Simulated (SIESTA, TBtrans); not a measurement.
**17 atomic layers of ZnSe(001), Se-terminated, between Au(100) leads (relaxed at zero bias, lead layers held): electron transport**

Which level of theory is enough for the transmission of 17 atomic layers of ZnSe(001), Se-terminated, between Au(100) leads (relaxed at zero bias, lead layers held)? The current runs along the third cell vector; the first and last atoms are layers of the leads.

Method: PBE, numerical atomic orbitals (DZP), PseudoDojo norm-conserving files converted to PSML; other levels are named step by step, in the first sound run; inputs show where later runs differ, in SIESTA 5.4.2 and TBtrans 5.4.2.

Most raw output is cut from this account.

## (1) Starting point

The cell holds 43 atoms: 26 Au, 9 Se and 8 Zn. Cell: a = 4.170 Å, b = 4.170 Å, c = 50.653 Å, α = 90.0°, β = 90.0°, γ = 90.0°. Regions: left electrode layer, 8 atoms (8 Au); scattering region, 27 atoms (10 Au, 9 Se and 8 Zn); right electrode layer, 8 atoms (8 Au). The structure's axis is c.

## (2) Relaxing the channel

The cell was put together by a script, and a conductance hangs on how the channel binds, so the channel relaxes first, in a cell of fixed length. The input lists the atoms that are held; the electrode layers are among them, since they must match the electrode run.

RELAX.fdf reads:

```
SystemLabel RELAX
NumberOfAtoms 43
NumberOfSpecies 3
%block ChemicalSpeciesLabel
  1 79 Au
  2 34 Se
  3 30 Zn
%endblock ChemicalSpeciesLabel
LatticeConstant 1.0 Ang
%block LatticeVectors
  4.170000 0.000000 0.000000
  0.000000 4.170000 0.000000
  0.000000 0.000000 50.652576
%endblock LatticeVectors
AtomicCoordinatesFormat Ang
%block AtomicCoordinatesAndAtomicSpecies
  0.000000 0.000000 1.042500 1
  2.085000 2.085000 1.042500 1
  2.085000 0.000000 3.127500 1
  0.000000 2.085000 3.127500 1
  0.000000 0.000000 5.212500 1
  2.085000 2.085000 5.212500 1
  2.085000 0.000000 7.297500 1
  0.000000 2.085000 7.297500 1
  0.000000 0.000000 9.382500 1
  2.085000 2.085000 9.382500 1
  2.085000 0.000000 11.467500 1
  0.000000 2.085000 11.467500 1
  0.000000 0.000000 13.086875 2
  2.085000 0.000000 14.486489 3
  2.085000 2.085000 15.886103 2
  0.000000 2.085000 17.285717 3
  0.000000 0.000000 18.685331 2
  2.085000 0.000000 20.084946 3
  2.085000 2.085000 21.484560 2
  0.000000 2.085000 22.884174 3
  0.000000 0.000000 24.283788 2
  2.085000 0.000000 25.683402 3
  2.085000 2.085000 27.083016 2
  0.000000 2.085000 28.482630 3
  0.000000 0.000000 29.882244 2
  2.085000 0.000000 31.281859 3
  2.085000 2.085000 32.681473 2
  0.000000 2.085000 34.081087 3
  0.000000 0.000000 35.480701 2
  2.085000 0.000000 37.100076 1
  0.000000 2.085000 37.100076 1
  0.000000 0.000000 39.185076 1
  2.085000 2.085000 39.185076 1
  2.085000 0.000000 41.270076 1
  0.000000 2.085000 41.270076 1
  0.000000 0.000000 43.355076 1
  2.085000 2.085000 43.355076 1
  2.085000 0.000000 45.440076 1
  0.000000 2.085000 45.440076 1
  0.000000 0.000000 47.525076 1
  2.085000 2.085000 47.525076 1
  2.085000 0.000000 49.610076 1
  0.000000 2.085000 49.610076 1
%endblock AtomicCoordinatesAndAtomicSpecies
XC.Functional GGA
XC.Authors PBE
PAO.BasisSize DZP
PAO.EnergyShift 0.01 Ry
PAO.SplitNorm 0.15
Mesh.Cutoff 200 Ry
ElectronicTemperature 1200 K
Spin non-polarized
MaxSCFIterations 100
SCF.MustConverge false
SCF.DM.Tolerance 0.001
SCF.H.Tolerance 0.01 eV
SCF.Mixer.Method Pulay
SCF.Mixer.Weight 0.1
SCF.Mixer.History 8
WriteMullikenPop 1
%block kgrid.MonkhorstPack
  3 0 0 0.0
  0 3 0 0.0
  0 0 1 0.0
%endblock kgrid.MonkhorstPack
MD.TypeOfRun Broyden
MD.Steps 14
MD.MaxForceTol 0.1 eV/Ang
MD.MaxDispl 0.15 Ang
Geometry.Must.Converge false
WriteForces true
WriteMDXmol true
%block Geometry.Constraints
  atom [1 -- 8]
  atom [36 -- 43]
%endblock Geometry.Constraints
```

On the command line:

```sh
OMP_NUM_THREADS=1 mpirun -n 4 siesta RELAX.fdf > relax.out
```

Wall time 8.1 min (4 MPI ranks of Arm Neoverse V2, shared host); peak memory 1 GiB.

Step by step:

| step | energy less that of the first step (eV) |
| --- | --- |
| 1 | 0.0000 |
| 2 | -0.2791 |
| 3 | -0.6471 |
| 4 | -0.6927 |
| 5 | -0.7604 |
| 6 | -0.7790 |
| 7 | -0.7868 |

The atoms that moved most (Å):

| atom | dx | dy | dz | length |
| --- | --- | --- | --- | --- |
| Au31 | 0.000 | 0.000 | 0.224 | 0.224 |
| Au11 | 0.000 | 0.000 | -0.222 | 0.222 |
| Se13 | 0.000 | 0.000 | 0.166 | 0.166 |
| Se29 | 0.000 | 0.000 | -0.161 | 0.161 |
| Zn28 | 0.000 | 0.000 | -0.130 | 0.130 |
| Zn14 | 0.000 | 0.000 | 0.128 | 0.128 |
| Au33 | 0.000 | 0.000 | 0.097 | 0.097 |
| Au32 | 0.000 | 0.000 | 0.088 | 0.088 |

This step gave:

* free energy: -179992.1885 eV
* Fermi energy: -1.935 eV
* orbitals: 808
* largest force component on a free atom: 0.09664 eV/Å
* geometry steps: 8

The path lists 7 of the run's 8 geometries; the energy of the last one is missing from the table. From the first geometry to the last the energy changes by -0.811 eV.

## (3) Bulk run of the lead

This step: PBE, numerical atomic orbitals (DZP), PseudoDojo norm-conserving files converted to PSML; periodic bulk run (SIESTA 5.4.2).

System of this step: principal layer of the lead. The cell holds 8 atoms: 8 Au. Its edges and angles: a = 4.170 Å, b = 4.170 Å, c = 8.340 Å, α = 90.0°, β = 90.0°, γ = 90.0°. The structure's axis is c.

The half-infinite leads enter through self-energies, which come from the Hamiltonian of one bulk principal layer. This run also gives the lead's Fermi level, to which the junction is matched.

ELEC.fdf reads:

```
SystemLabel ELEC
NumberOfAtoms 8
NumberOfSpecies 3
%block ChemicalSpeciesLabel
  1 79 Au
  2 34 Se
  3 30 Zn
%endblock ChemicalSpeciesLabel
LatticeConstant 1.0 Ang
%block LatticeVectors
  4.170000 0.000000 0.000000
  0.000000 4.170000 0.000000
  0.000000 0.000000 8.340000
%endblock LatticeVectors
AtomicCoordinatesFormat Ang
%block AtomicCoordinatesAndAtomicSpecies
  0.000000 0.000000 1.042500 1
  2.085000 2.085000 1.042500 1
  2.085000 0.000000 3.127500 1
  0.000000 2.085000 3.127500 1
  0.000000 0.000000 5.212500 1
  2.085000 2.085000 5.212500 1
  2.085000 0.000000 7.297500 1
  0.000000 2.085000 7.297500 1
%endblock AtomicCoordinatesAndAtomicSpecies
XC.Functional GGA
XC.Authors PBE
PAO.BasisSize DZP
PAO.EnergyShift 0.01 Ry
PAO.SplitNorm 0.15
Mesh.Cutoff 300 Ry
ElectronicTemperature 300 K
Spin non-polarized
MaxSCFIterations 200
SCF.MustConverge true
SCF.DM.Tolerance 0.0001
SCF.H.Tolerance 0.001 eV
SCF.Mixer.Method Pulay
SCF.Mixer.Weight 0.05
SCF.Mixer.History 10
WriteMullikenPop 1
%block kgrid.MonkhorstPack
  6 0 0 0.0
  0 6 0 0.0
  0 0 12 0.0
%endblock kgrid.MonkhorstPack
Diag.ParallelOverK true
TS.HS.Save true
TS.DE.Save true
```

On the command line:

```sh
OMP_NUM_THREADS=1 mpirun -n 4 siesta ELEC.fdf > periodic.lead.out
```

It took 19 s on 4 MPI ranks; peak memory 0.79 GiB.

Numbers from this step:

```yaml
free_energy: -32251.8585 eV
fermi_energy: -1.556 eV
orbitals: 152
largest_coupling_past_the_next_principal_layer: 0 eV
```

SIESTA lists orbital radii in bohr. The longest on the lead's atoms, 6.13 bohr, is 3.24 Å, so two such orbitals overlap up to 6.49 Å; the nearest atoms of layers two apart are 10.63 Å apart. The projectors of the pseudopotentials let the Hamiltonian reach a little farther than the overlap.

A principal layer may touch only the next one. The stored Hamiltonian has no element past the next layer.

## (4) Self-consistent junction, 0 V, case PBE, DZP, periodic

This step: PBE, numerical atomic orbitals (DZP), PseudoDojo norm-conserving files converted to PSML; periodic run of the junction (SIESTA 5.4.2).

System of this step: 17 atomic layers of ZnSe(001), Se-terminated, between Au(100) leads as built, then relaxed. The cell holds 43 atoms: 26 Au, 9 Se and 8 Zn. Its edges and angles: a = 4.170 Å, b = 4.170 Å, c = 50.653 Å, α = 90.0°, β = 90.0°, γ = 90.0°. Regions: left electrode layer, 8 atoms (8 Au); scattering region, 27 atoms (10 Au, 9 Se and 8 Zn); right electrode layer, 8 atoms (8 Au). The structure's axis is c.

The junction runs as a periodic cell, and its Hamiltonian is saved for the transmission.

DEV.fdf reads:

```
SystemLabel DEV
NumberOfAtoms 43
NumberOfSpecies 3
%block ChemicalSpeciesLabel
  1 79 Au
  2 34 Se
  3 30 Zn
%endblock ChemicalSpeciesLabel
LatticeConstant 1.0 Ang
%block LatticeVectors
  4.170000 0.000000 0.000000
  0.000000 4.170000 0.000000
  0.000000 0.000000 50.652576
%endblock LatticeVectors
AtomicCoordinatesFormat Ang
%block AtomicCoordinatesAndAtomicSpecies
  0.000000 0.000000 1.042500 1
  2.085000 2.085000 1.042500 1
  2.085000 0.000000 3.127500 1
  0.000000 2.085000 3.127500 1
  0.000000 0.000000 5.212500 1
  2.085000 2.085000 5.212500 1
  2.085000 0.000000 7.297500 1
  0.000000 2.085000 7.297500 1
  0.000000 0.000000 9.312534 1
  2.085000 2.085000 9.307152 1
  2.085000 -0.000000 11.245761 1
  -0.000000 2.085000 11.411727 1
  0.000000 0.000000 13.252703 2
  2.085000 0.000000 14.614949 3
  2.085000 2.085000 15.949154 2
  0.000000 2.085000 17.317066 3
  -0.000000 0.000000 18.697353 2
  2.085000 0.000000 20.092591 3
  2.085000 2.085000 21.491460 2
  0.000000 2.085000 22.890558 3
  -0.000000 0.000000 24.289594 2
  2.085000 0.000000 25.686556 3
  2.085000 2.085000 27.083119 2
  -0.000000 2.085000 28.476701 3
  -0.000000 0.000000 29.869057 2
  2.085000 0.000000 31.247755 3
  2.085000 2.085000 32.615065 2
  0.000000 2.085000 33.950831 3
  0.000000 -0.000000 35.319411 2
  2.085000 0.000000 37.169529 1
  0.000000 2.085000 37.324500 1
  -0.000000 0.000000 39.272725 1
  2.085000 2.085000 39.281592 1
  2.085000 -0.000000 41.318052 1
  -0.000000 2.085000 41.319574 1
  0.000000 0.000000 43.355076 1
  2.085000 2.085000 43.355076 1
  2.085000 0.000000 45.440076 1
  0.000000 2.085000 45.440076 1
  0.000000 0.000000 47.525076 1
  2.085000 2.085000 47.525076 1
  2.085000 0.000000 49.610076 1
  0.000000 2.085000 49.610076 1
%endblock AtomicCoordinatesAndAtomicSpecies
XC.Functional GGA
XC.Authors PBE
PAO.BasisSize DZP
PAO.EnergyShift 0.01 Ry
PAO.SplitNorm 0.15
Mesh.Cutoff 300 Ry
ElectronicTemperature 300 K
Spin non-polarized
MaxSCFIterations 200
SCF.MustConverge true
SCF.DM.Tolerance 0.0001
SCF.H.Tolerance 0.001 eV
SCF.Mixer.Method Pulay
SCF.Mixer.Weight 0.05
SCF.Mixer.History 10
WriteMullikenPop 1
%block kgrid.MonkhorstPack
  6 0 0 0.0
  0 6 0 0.0
  0 0 2 0.0
%endblock kgrid.MonkhorstPack
%block TS.Elecs
  Left
  Right
%endblock TS.Elecs
%block TS.Elec.Left
  HS ELEC.TSHS
  DM-init bulk
  chemical-potential Left
  semi-inf-direction -A3
  electrode-position 1
  bulk true
  Eta 0.0001 eV
  Out-of-core true
  tbt.Out-of-core false
%endblock TS.Elec.Left
%block TS.Elec.Right
  HS ELEC.TSHS
  DM-init bulk
  chemical-potential Right
  semi-inf-direction +A3
  electrode-position end -1
  bulk true
  Eta 0.0001 eV
  Out-of-core true
  tbt.Out-of-core false
%endblock TS.Elec.Right
%block TS.ChemPots
  Left
  Right
%endblock TS.ChemPots
%block TS.ChemPot.Left
  mu V/2
  contour.eq
    begin
      C-Left
      T-Left
    end
%endblock TS.ChemPot.Left
%block TS.Contour.C-Left
  part circle
  from -150.0 eV + V/2 to -10 kT + V/2
  points 40
  method g-legendre
%endblock TS.Contour.C-Left
%block TS.Contour.T-Left
  part tail
  from prev to inf
  points 10
  method g-fermi
%endblock TS.Contour.T-Left
%block TS.ChemPot.Right
  mu -V/2
  contour.eq
    begin
      C-Right
      T-Right
    end
%endblock TS.ChemPot.Right
%block TS.Contour.C-Right
  part circle
  from -150.0 eV - V/2 to -10 kT - V/2
  points 40
  method g-legendre
%endblock TS.Contour.C-Right
%block TS.Contour.T-Right
  part tail
  from prev to inf
  points 10
  method g-fermi
%endblock TS.Contour.T-Right
TS.Elecs.Neglect.Principal true
TS.Contours.Eq.Pole 2.5 eV
%block TS.Contours.nEq
  neq
%endblock TS.Contours.nEq
%block TS.Contour.nEq.neq
  part line
  from -|V|/2 - 5 kT to |V|/2 + 5 kT
  delta 0.02 eV
  method mid-rule
%endblock TS.Contour.nEq.neq
Diag.ParallelOverK true
SaveElectrostaticPotential true
DM.UseSaveDM true
SolutionMethod diagon
TS.HS.Save true
```

On the command line:

```sh
OMP_NUM_THREADS=1 mpirun -n 4 siesta DEV.fdf > periodic.scf0.out
```

It took 15 min on 4 MPI ranks; peak memory 1.4 GiB.

This step gave:

| Property | Result |
| --- | --- |
| free energy | -179993.4223 eV |
| Fermi energy | -1.986 eV |
| orbitals | 808 |
| lead step | -0.02529 eV |

This run is periodic; the leads' self-energies come in only at the next step. Counted from each run's Fermi level, the end layer's on-site energies lie 0.025 eV from those of the bulk electrode, a small step on average.

## (5) Transmission at zero bias, case PBE, DZP, periodic

This step: PBE, numerical atomic orbitals (DZP), PseudoDojo norm-conserving files converted to PSML; Hamiltonian of the periodic cell between leads' self-energies (TBtrans 5.4.2).

T(E) comes from the Green function of the saved Hamiltonian with both leads attached, energy by energy.

TBT.fdf reads:

```
TS.Voltage 0 eV
TBT.HS DEV.TSHS
%block TBT.k
  12 0 0 0.0
  0 12 0 0.0
  0 0 1 0.0
%endblock TBT.k
%block TBT.Contour.line
  from -1.02 eV to 1.02 eV
  delta 0.04 eV
  method mid-rule
%endblock TBT.Contour.line
TBT.T.Bulk true
TBT.DOS.Gf true
TBT.T.Eig 0
TBT.Elecs.Eta 0.0001 eV
%include DEV.fdf
```

On the command line:

```sh
OMP_NUM_THREADS=1 mpirun -n 4 tbtrans TBT.fdf > periodic.tbt0.out
```

Elapsed: 6 min, on 4 MPI ranks; peak memory 0.23 GiB.

This step gave:

```yaml
transmission_at_the_fermi_level: 5.30e-4
open_channels_of_the_lead: 1.923
conductance: 5.39e-4 G₀
conductance_per_area: 2.40e11 S/m²
thermopower: -15.94 μV/K
```

One spin. Transmission against energy, zero at the Fermi level:

| energy (eV) | transmission |
| --- | --- |
| -1.000 | 0.00420 |
| -0.960 | 0.00316 |
| -0.880 | 0.00186 |
| -0.840 | 0.00148 |
| -0.800 | 0.00131 |
| -0.720 | 0.00310 |
| -0.680 | 0.00146 |
| -0.640 | 0.00142 |
| -0.560 | 6.1e-4 |
| -0.520 | 5.5e-4 |
| -0.440 | 4.8e-4 |
| -0.400 | 4.5e-4 |
| -0.360 | 4.4e-4 |
| -0.280 | 4.1e-4 |
| -0.240 | 4.1e-4 |
| -0.200 | 4.2e-4 |
| -0.120 | 4.4e-4 |
| -0.080 | 4.6e-4 |
| -0.040 | 4.9e-4 |
| 0.000 | 5.3e-4 |
| 0.040 | 5.8e-4 |
| 0.080 | 6.5e-4 |
| 0.120 | 7.3e-4 |
| 0.200 | 9.8e-4 |
| 0.240 | 0.00117 |
| 0.280 | 0.00143 |
| 0.360 | 0.00228 |
| 0.400 | 0.00297 |
| 0.440 | 0.00392 |
| 0.520 | 0.00648 |
| 0.560 | 0.00758 |
| 0.640 | 0.00809 |
| 0.680 | 0.00836 |
| 0.720 | 0.00985 |
| 0.800 | 0.0183 |
| 0.840 | 0.0257 |
| 0.880 | 0.0304 |
| 0.960 | 0.0251 |
| 1.000 | 0.0224 |

At the mean Fermi level; k in fractions of b1, b2. Transmission by k, the first 40 of 74 rows:

| k1 | k2 | weight | t |
| --- | --- | --- | --- |
| -0.4167 | 0 | 0.01389 | 9.59e-5 |
| -0.3333 | 0 | 0.01389 | 6.16e-5 |
| -0.25 | 0 | 0.01389 | 4.91e-5 |
| -0.1667 | 0 | 0.01389 | 6.88e-5 |
| -0.08333 | 0 | 0.01389 | 0.002084 |
| 0 | 0 | 0.006944 | 0.06636 |
| 0.5 | 0 | 0.006944 | 1.01e-4 |
| -0.4167 | 0.08333 | 0.01389 | 1.08e-5 |
| -0.3333 | 0.08333 | 0.01389 | 7.87e-6 |
| -0.25 | 0.08333 | 0.01389 | 1.01e-5 |
| -0.1667 | 0.08333 | 0.01389 | 5.93e-6 |
| -0.08333 | 0.08333 | 0.01389 | 1.42e-5 |
| 0 | 0.08333 | 0.01389 | 0.002079 |
| 0.08333 | 0.08333 | 0.01389 | 1.42e-5 |
| 0.1667 | 0.08333 | 0.01389 | 5.93e-6 |
| 0.25 | 0.08333 | 0.01389 | 1.01e-5 |
| 0.3333 | 0.08333 | 0.01389 | 7.87e-6 |
| 0.4167 | 0.08333 | 0.01389 | 1.08e-5 |
| 0.5 | 0.08333 | 0.01389 | 1.09e-5 |
| -0.4167 | 0.1667 | 0.01389 | 1.47e-8 |
| -0.3333 | 0.1667 | 0.01389 | 2.92e-8 |
| -0.25 | 0.1667 | 0.01389 | 7.63e-8 |
| -0.1667 | 0.1667 | 0.01389 | 2.25e-7 |
| -0.08333 | 0.1667 | 0.01389 | 6.25e-6 |
| 0 | 0.1667 | 0.01389 | 6.96e-5 |
| 0.08333 | 0.1667 | 0.01389 | 6.25e-6 |
| 0.1667 | 0.1667 | 0.01389 | 2.25e-7 |
| 0.25 | 0.1667 | 0.01389 | 7.63e-8 |
| 0.3333 | 0.1667 | 0.01389 | 2.92e-8 |
| 0.4167 | 0.1667 | 0.01389 | 1.47e-8 |
| 0.5 | 0.1667 | 0.01389 | 1.26e-8 |
| -0.4167 | 0.25 | 0.01389 | 2.34e-8 |
| -0.3333 | 0.25 | 0.01389 | 9.08e-9 |
| -0.25 | 0.25 | 0.01389 | 2.68e-9 |
| -0.1667 | 0.25 | 0.01389 | 7.28e-8 |
| -0.08333 | 0.25 | 0.01389 | 9.70e-6 |
| 0 | 0.25 | 0.01389 | 4.87e-5 |
| 0.08333 | 0.25 | 0.01389 | 9.70e-6 |
| 0.1667 | 0.25 | 0.01389 | 7.28e-8 |
| 0.25 | 0.25 | 0.01389 | 2.68e-9 |

Mulliken DOS an atom, one spin over height of the atomic layer and energy from the Fermi level.

Ten even steps from '_' (0.000 states/eV) to '@' (0.525 states/eV), each cell a mean:
```
::::..______________________________..::::::
::::..______________________________..::::::
::::..______________________________..::::::
::::..______________________________..::::::
::::..______________________________..::::::
::::..______________________________..::::::
::::::______________________________..::::::
::::::______________________________::::::--
::::::______________________________::::::::
::::::______________________________::::::::
::::::______________________________::::::::
::::::______________________________::::::::
::::::______________________________::::::::
::::::______________________________::::::::
::--##______________________________%%--::::
::==@@__..______________________..__@@==::::
::--**__..__________________________==--::::
::--++__..______________________..__++--::::
::==%%__..______________________..__@@==::::
::--**__..______________________..__**--::::
----++__..______________________..__++--::::
--==**__..______________________..__**==----
```
Columns: height of the atomic layer (Å) from 9.31 to 41.3 (not evenly spaced); rows upwards: energy from the Fermi level (eV) from -1 to 1.

One spin. Table of open channels of the lead by energy, zero at the Fermi level:

| energy (eV) | open channels of the lead |
| --- | --- |
| -1.000 | 1.62 |
| -0.960 | 1.62 |
| -0.880 | 1.56 |
| -0.840 | 1.62 |
| -0.800 | 1.62 |
| -0.720 | 1.67 |
| -0.680 | 1.67 |
| -0.640 | 1.70 |
| -0.560 | 1.70 |
| -0.520 | 1.76 |
| -0.440 | 1.78 |
| -0.400 | 1.78 |
| -0.360 | 1.78 |
| -0.280 | 1.81 |
| -0.240 | 1.81 |
| -0.200 | 1.81 |
| -0.120 | 1.87 |
| -0.080 | 1.92 |
| -0.040 | 1.92 |
| 0.000 | 1.92 |
| 0.040 | 1.92 |
| 0.080 | 1.87 |
| 0.120 | 1.87 |
| 0.200 | 1.92 |
| 0.240 | 1.92 |
| 0.280 | 1.92 |
| 0.360 | 1.98 |
| 0.400 | 1.98 |
| 0.440 | 1.98 |
| 0.520 | 1.92 |
| 0.560 | 1.98 |
| 0.640 | 1.98 |
| 0.680 | 1.98 |
| 0.720 | 2.01 |
| 0.800 | 2.06 |
| 0.840 | 2.06 |
| 0.880 | 2.06 |
| 0.960 | 2.09 |
| 1.000 | 2.15 |

One spin; device region. Table of density of states, device by energy, zero at the Fermi level; read off at these points:

energy (eV), density of states, device (states/eV) and a bar from the least value:
```
   -1.000       3.23 ######################
   -0.920       2.82 ################
   -0.800       2.58 #############
   -0.720       3.32 #######################
   -0.600       2.14 #######
   -0.520       2.57 #############
   -0.440       2.65 ##############
   -0.360       3.85 ##############################
   -0.320       2.00 #####
   -0.240       1.88 ####
   -0.160       1.76 ##
   -0.040       1.78 ###
    0.000       1.77 ##
    0.040       1.77 ##
    0.160       1.59 
    0.240       1.63 
    0.320       1.79 ###
    0.440       1.60 
    0.520       1.64 #
    0.600       1.64 #
    0.720       1.63 #
    0.800       1.66 #
    0.920       1.75 ##
    0.960       1.86 ####
    1.000       1.79 ###
```

The conductance is 5.4e-4 G0. The thermopower is negative, since T(E) rises through the Fermi level. A single transverse k-point gives 87 % of T at the Fermi level, so the value hangs on the mesh. By hand: With G0 = 2e²/h = 77.48 µS, G = 5.4e-4 × 77.48 µS = 0.0418 µS, a resistance of 23.9 MΩ a cell. Mott's formula S = −(π²k²T/3e) d ln T/dE has the factor 7.33 µV/K × eV at 300 K; T(−0.05 eV) = 4.84e-4 and T(+0.05 eV) = 5.97e-4 give a slope of 2.09 per eV and S ≈ -15.3 µV/K, against -15.9 from the full integral. Per area that is a resistance of 4.16 Ω µm². The largest transmission lies at normal incidence, 0.066.

(Part 1 of 2 ends here.)

[Logs are printed without paths, hosts, clocks, repeated set-up lines and the standing remarks that a program may print on its own settings, such as how far it seeks lower states.]

[Hosts, paths, dates, database ids (printed as entryN), source tags and the programs' standing remarks are cut or masked in the printed files.]
